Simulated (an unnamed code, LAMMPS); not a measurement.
# Molecular dynamics of a frame of liquid HfO2 from 3173 K, run at 300 K (129 atoms), part 2 of 2

Wanted: a short trajectory of a frame of liquid HfO2 from 3173 K, run at 300 K (129 atoms) with its pair distributions.

unnamed code; Kohn-Sham DFT, RPBE, PAW (set soft_2), plane waves.

The cell: 43 Hf and 86 O. The network of bonds at the start is that of the classical potential that made the cell. The cell was made at 3173 K but the dynamics is set to 300 K: the trajectory isn't one at 3173 K. Sampling is at Γ alone, for a cell whose shortest periodic width is 12 Å. The levels lack spin–orbit coupling.

So far, density (g/cm³): step 5 (local order late in the run) 8.15.

**6. Single point at the last frame**

The last frame is solved once more, with the analyses that the dynamics left out.

The input, input.yaml:

```yaml
crystal:
  lattice:
    - [12.2605, 0.0, 0.0]
    - [0.0, 12.2605, 0.0]
    - [0.0, 0.0, 12.2605]
  atoms:
    - { symbol: Hf, position: [0.60053, 0.04162, 0.76683] }
    - { symbol: Hf, position: [0.36092, 0.25988, 0.81121] }
    - { symbol: Hf, position: [0.87408, 0.77464, 0.64068] }
    - { symbol: Hf, position: [0.09104, 0.85687, 0.16379] }
    - { symbol: Hf, position: [0.27672, 0.65326, 0.81622] }
    - { symbol: Hf, position: [0.55941, 0.81321, 0.40707] }
    - { symbol: Hf, position: [0.5718, 0.51595, 0.83161] }
    - { symbol: Hf, position: [0.0532, 0.13855, 0.31988] }
    - { symbol: Hf, position: [0.27627, 0.5013, 0.01993] }
    - { symbol: Hf, position: [0.48707, 0.09592, 0.01257] }
    - { symbol: Hf, position: [0.02864, 0.29662, 0.85482] }
    - { symbol: Hf, position: [0.76517, 0.25054, 0.70165] }
    - { symbol: Hf, position: [0.05106, 0.49222, 0.62923] }
    - { symbol: Hf, position: [0.46673, 0.42526, 0.59732] }
    - { symbol: Hf, position: [0.27894, 0.65024, 0.5286] }
    - { symbol: Hf, position: [0.71593, 0.29141, 0.98112] }
    - { symbol: Hf, position: [0.09127, 0.92573, 0.47371] }
    - { symbol: Hf, position: [0.34854, 0.25853, 0.33482] }
    - { symbol: Hf, position: [0.58394, 0.72964, 0.67197] }
    - { symbol: Hf, position: [0.62751, 0.30982, 0.31712] }
    - { symbol: Hf, position: [0.86356, 0.35049, 0.45842] }
    - { symbol: Hf, position: [0.94682, 0.09595, 0.0502] }
    - { symbol: Hf, position: [0.97843, 0.66297, 0.38258] }
    - { symbol: Hf, position: [0.15832, 0.45826, 0.26749] }
    - { symbol: Hf, position: [0.03481, 0.58864, 0.02607] }
    - { symbol: Hf, position: [0.9256, 0.81443, 0.9368] }
    - { symbol: Hf, position: [0.9347, 0.02915, 0.74948] }
    - { symbol: Hf, position: [0.90747, 0.36923, 0.16473] }
    - { symbol: Hf, position: [0.83644, 0.49827, 0.78103] }
    - { symbol: Hf, position: [0.5872, 0.82495, 0.96729] }
    - { symbol: Hf, position: [0.27727, 0.88776, 0.96359] }
    - { symbol: Hf, position: [0.33493, 0.99216, 0.27825] }
    [... 91 atom lines left out ...]
    - { symbol: O, position: [0.03915, 0.01188, 0.18167] }
    - { symbol: O, position: [0.98374, 0.50402, 0.24981] }
    - { symbol: O, position: [0.61085, 0.87442, 0.16528] }
    - { symbol: O, position: [0.16191, 0.57981, 0.92329] }
    - { symbol: O, position: [0.60021, 0.99109, 0.92206] }
    - { symbol: O, position: [0.20738, 0.20735, 0.79331] }
kpoints:
  mp_grid: { grid: [1, 1, 1] }
hamiltonian:
  xc: rpbe
scf:
  occupations: { method: gaussian, width: 0.05 }
output:
  forces: true
  stress: true
  populations: true
  dos:
    method: { smearing: { sigma: 0.08 } }
    de: 0.1
    projected: { site_lists: { Hf: [Hf], O: [O] } }
  eigenvalues: true
  write_density: true
  write_potential: true
  volumetric_format: npy
  elf: true
```

Command:

```console
dft run input.yaml --threads 8 --pin off --max-ram 15872MiB --backend cpu --events-out ev --progress --plain --runs-dir out
```

Run time: 70 s. Hardware: 8 threads of Arm Neoverse V2, shared host; peak memory 4.3 GiB; 8.9 min of CPU time.

Numbers from this run:

```yaml
free_energy: -725683.4650 eV
free_energy_per_atom: -5625.4532 eV/atom
scf_cycles: 12
pressure: -3.799 GPa
r_m_s_force_component: 1.193 eV/Å
longest_force: 4.842 eV/Å
fermi_energy: 12.62 eV
spacing_of_highest_filled_and_lowest_empty_level: 2.885 eV
spilling_of_the_projection: 0.002854
```

Neighbours are counted within 2.88 Å (O-Hf), the cutoffs taken from the dynamics.

Length of the force by element and coordination:

| element | coordination | atoms | mean length of the force (eV/Å) | spread | least | most |
| --- | --- | --- | --- | --- | --- | --- |
| Hf | all | 43 | 2.28 | 0.956 | 0.423 | 4.53 |
| Hf | 4 | 1 | 2.48 | 0 | 2.48 | 2.48 |
| Hf | 5 | 5 | 2.99 | 1.08 | 1.26 | 4.37 |
| Hf | 6 | 28 | 2.17 | 0.887 | 0.423 | 4.09 |
| Hf | 7 | 8 | 2.27 | 1.02 | 1.52 | 4.53 |
| Hf | 8 | 1 | 1.75 | 0 | 1.75 | 1.75 |
| O | all | 86 | 1.62 | 0.861 | 0.0866 | 4.84 |
| O | 2 | 13 | 1.51 | 0.981 | 0.530 | 4.22 |
| O | 3 | 57 | 1.69 | 0.901 | 0.0866 | 4.84 |
| O | 4 | 16 | 1.44 | 0.500 | 0.626 | 2.52 |

Löwdin charges by element and coordination (they lack the spilled electrons, 0.036 e an atom on average):

| element | coordination | atoms | mean charge (e) | spread | least | most |
| --- | --- | --- | --- | --- | --- | --- |
| Hf | all | 43 | 1.48 | 0.0459 | 1.39 | 1.60 |
| Hf | 4 | 1 | 1.52 | 0 | 1.52 | 1.52 |
| Hf | 5 | 5 | 1.47 | 0.0353 | 1.44 | 1.53 |
| Hf | 6 | 28 | 1.49 | 0.0468 | 1.39 | 1.60 |
| Hf | 7 | 8 | 1.48 | 0.0508 | 1.41 | 1.59 |
| Hf | 8 | 1 | 1.50 | 0 | 1.50 | 1.50 |
| O | all | 86 | -0.688 | 0.0464 | -0.802 | -0.572 |
| O | 2 | 13 | -0.654 | 0.0563 | -0.768 | -0.572 |
| O | 3 | 57 | -0.689 | 0.0405 | -0.774 | -0.599 |
| O | 4 | 16 | -0.709 | 0.0417 | -0.802 | -0.630 |

States in the cell by windows of 1 eV, zero at the Fermi level; the larger projections on atomic orbitals stand beside the total:

| from (eV) | to (eV) | total | O p | Hf d |
| --- | --- | --- | --- | --- |
| -10 | -8 | 0.0 | 0.0 | 0.0 |
| -8 | -7 | 1.3 | 0.9 | 0.2 |
| -7 | -6 | 59.1 | 41.4 | 12.8 |
| -6 | -5 | 119.0 | 87.1 | 26.0 |
| -5 | -4 | 116.2 | 92.8 | 18.0 |
| -4 | -3 | 117.0 | 101.8 | 10.9 |
| -3 | -2 | 87.8 | 80.5 | 4.9 |
| -2 | -1 | 15.6 | 14.5 | 0.7 |
| -1 | 1 | 0.0 | 0.0 | 0.0 |
| 1 | 2 | 18.5 | 1.9 | 13.8 |
| 2 | 3 | 81.9 | 8.9 | 65.2 |
| 3 | 4 | 101.3 | 13.6 | 75.4 |
| 4 | 5 | 95.9 | 15.7 | 64.7 |

The curve was stored every 0.100 eV, coarse against its broadening of 0.08 eV, so these counts are rough.

Between -26 and -10 eV lie 774 more states.

The stored curve holds about 1290 of the 1634 electrons; the rest, give or take the few that broadening carries across the Fermi level, lie in deeper levels below its range.

The levels nearest the highest filled one (over half full), pooled over k-points and spins:

| level less the highest filled one (eV) | occupation |
| --- | --- |
| -0.440 | 2 |
| -0.370 | 2 |
| -0.325 | 2 |
| -0.234 | 2 |
| -0.202 | 2 |
| 0 | 2 |
| 2.89 | 0 |
| 3.18 | 0 |
| 3.20 | 0 |
| 3.26 | 0 |
| 3.31 | 0 |
| 3.34 | 0 |

ELF in the ac plane at fractional y = 0.199, with atoms of Hf and O within 0.2 Å of it. It is the smooth field of the valence electrons, not physical close to the nuclei.

Ten even steps from '0' (0.01) to '9' (0.84), each cell a mean:
```
89679611321367741001354211026886213
57998410000112111000011222101221001
01231124420011135420148998620000000
11001689962353357730279779830000122
75204996883475347630169988510001588
89513898982132123200013553221004886
99511345531122100013442114775104898
86201465312677520168998414775101578
21016999823788510179779711232210012
00016999821564222138999512678863000
00001455310110245312564116976996100
00013577763100123210010016987994100
31016986895101234431000002688751013
53104898983000124420023210123200246
42101477621232101101478752000001366
34541011002676200003789873000000232
25762013322465200002578762000000011
43320146763111000001245531000002576
98410136776300000000011110000015997
89610013443100000000000000000005986
86200001220012100000233310013321479
21110158984268752003678741158985112
25774279996389984004899961279789410
69889348994499983003799741169889411
```
Columns run along a (12.3 Å), rows up along c (12.3 Å). Atoms in or near the plane, at fractional coordinates: Hf at (0.19, 0.62), O at (0.68, 0.84), O at (0.59, 0.64), O at (0.84, 0.04), O at (0.80, 0.54), O at (0.21, 0.46), O at (0.08, 0.98), O at (0.98, 0.75), O at (0.98, 0.19), O at (0.21, 0.79).

Valence density in the ac plane at fractional y = 0.199, with atoms of Hf and O within 0.2 Å of it. It is the smooth field of the valence electrons, not physical close to the nuclei.

Values in e/Å³, 13 rows by 16 columns, each cell a mean:
```
 1  4  1  0  0  0  0  0  0  0  0  0  0  0  0  0
 0  0  0  0  0  0  1  0  0  0  2  2  0  0  0  0
 1  0  1  5  1  2  1  0  0  0  2  2  0  0  0  2
 2  0  0  1  0  0  0  0  0  0  0  1  4  1  0  3
 0  0  7 11  1  1  0  0  1  4  1  1  2  0  0  0
 0  0  4  7  0  0  0  1  1  1  0  0  3  2  0  0
 0  0  1  3  1  0  0  1  0  0  0  0  2  1  0  0
 0  0  1  2  0  0  0  0  0  0  0  0  0  0  0  0
 2  1  0  0  0  2  1  0  0  1  1  0  0  0  0  0
 1  1  0  0  0  0  0  0  0  0  0  0  0  0  0  1
 2  0  0  0  0  0  0  0  0  0  0  0  0  0  0  4
 0  0  0  4  3  0  0  0  0  0  0  0  0  1  0  0
 1  2  1 11  9  1  3  0  0  1  1  0  1  4  2  0
```
Columns run along a (12.3 Å), rows up along c (12.3 Å). Atoms in or near the plane, at fractional coordinates: Hf at (0.19, 0.62), O at (0.68, 0.84), O at (0.59, 0.64), O at (0.84, 0.04), O at (0.80, 0.54), O at (0.21, 0.46), O at (0.08, 0.98), O at (0.98, 0.75), O at (0.98, 0.19), O at (0.21, 0.79).

Mean Löwdin charges: Hf +1.48, O -0.69 e. The largest share in the top eV of filled states is O p (94 % of the projected weight), and in the lowest eV of empty states Hf d (80 % of the projected weight).

A closer look about O50, which has 2 bonded neighbours where the commonest count for O is 3: 15 atoms, nearest first, numbered in the order of the input, with positions taken from that point.

| atom | x | y | z | distance (Å) | bonds | Löwdin charge (e) | Fx | Fy | Fz (eV/Å) |
| --- | --- | --- | --- | --- | --- | --- | --- | --- | --- |
| O50 | 0.00 | 0.00 | 0.00 | 0.00 | 2 | -0.58 | 1.55 | 0.55 | -0.43 |
| Hf34 | -1.22 | -1.15 | -0.77 | 1.85 | 6 | 1.49 | -1.07 | -2.11 | -0.39 |
| Hf37 | 0.37 | 1.90 | 0.37 | 1.97 | 6 | 1.50 | -0.51 | 1.86 | -0.82 |
| O58 | 1.10 | 1.20 | 1.99 | 2.57 | 2 | -0.65 | 0.35 | -0.22 | 0.77 |
| O55 | -2.41 | 0.59 | -1.04 | 2.69 | 3 | -0.68 | -0.82 | -0.38 | -0.80 |
| O70 | -1.70 | -2.01 | 1.06 | 2.84 | 4 | -0.70 | -0.39 | -0.74 | 1.35 |
| O120 | -2.25 | 0.34 | 1.73 | 2.86 | 4 | -0.74 | -0.67 | 0.18 | 2.42 |
| O93 | 0.14 | -2.84 | -0.59 | 2.90 | 3 | -0.67 | -1.03 | 0.72 | -2.66 |
| O53 | 2.38 | 1.66 | -0.62 | 2.97 | 4 | -0.69 | -1.00 | 0.26 | 1.34 |
| O119 | 0.21 | 2.36 | -2.12 | 3.18 | 3 | -0.71 | -0.62 | -0.97 | -0.03 |
| Hf42 | -0.72 | -1.04 | 3.02 | 3.27 | 6 | 1.54 | -3.47 | 1.58 | 0.23 |
| O126 | -1.77 | 2.82 | 0.17 | 3.33 | 3 | -0.68 | 1.14 | -2.16 | -1.45 |
| O91 | -0.48 | -1.08 | -3.18 | 3.39 | 3 | -0.70 | 1.74 | 0.50 | 0.69 |
| O125 | 2.80 | -1.72 | 1.21 | 3.51 | 3 | -0.77 | 1.34 | -1.00 | -0.53 |
| O61 | 2.27 | -0.02 | -2.75 | 3.56 | 3 | -0.60 | -2.81 | 2.48 | -3.07 |

The column of bonds counts only the pairs O-Hf within 2.88 Å; other neighbours, such as metal atoms beside each other in a compound, aren't counted, and periodic images can show an atom twice.

**7. Outcome**

```json
{"mean temperature, second half": "1219 K", "temperature swing, second half": "79.31 K", "mean pressure, second half": "-3.432 GPa", "slope of the conserved energy against time, by least squares": "-1.427 meV/atom/ps", "free energy per atom": "-5625.4532 eV/atom", "pressure": "-3.799 GPa", "r.m.s. force component": "1.193 eV/Å", "gap (highest filled to lowest empty level)": "2.885 eV", "wall time of the 3 DFT runs": "34 min"}
```

What this shows: Over the second half of 70 fs the temperature averages 1219 K, falling from about 1320 to 1112 K (means over the first and last quarter of that half). The conserved energy stays within 0.25 meV/atom, peak to peak. The mean temperature of 1219 K lies well off the 300 K of the input, so the thermostat hasn't yet brought the run to equilibrium. The count of bonds goes from 260 in the first frame to 261 in the last, by one set of cutoffs: 8 pairs passed out of them and 9 came within. The run spans 0.07 ps, too short for its means to be equilibrium values. With the cutoffs above, 65 % of Hf atoms have 6 and 66 % of O atoms have 3 bonded neighbours. The highest filled and lowest empty levels differ by 2.89 eV (at Γ alone); a semilocal functional tends to put such gaps too low. In a disordered cell it changes from sample to sample and from frame to frame.

**Limits.** The starting topology of bonds comes from the classical model; in DFT 8 of its 260 bonded pairs passed out of the cutoffs and 9 came within them. The stress is far from hydrostatic: its diagonal is -3.0, -5.8, -2.6 GPa, compression counted positive. The pressure of -3.8 GPa is that of one thermal frame at a volume set beforehand, without the kinetic term.

[Logs are printed without paths, hosts, clocks, repeated set-up lines and the standing remarks that a program may print on its own settings, such as how far it seeks lower states.]

[Hosts, paths, dates, database ids (printed as entryN), source tags and the programs' standing remarks are cut or masked in the printed files.]
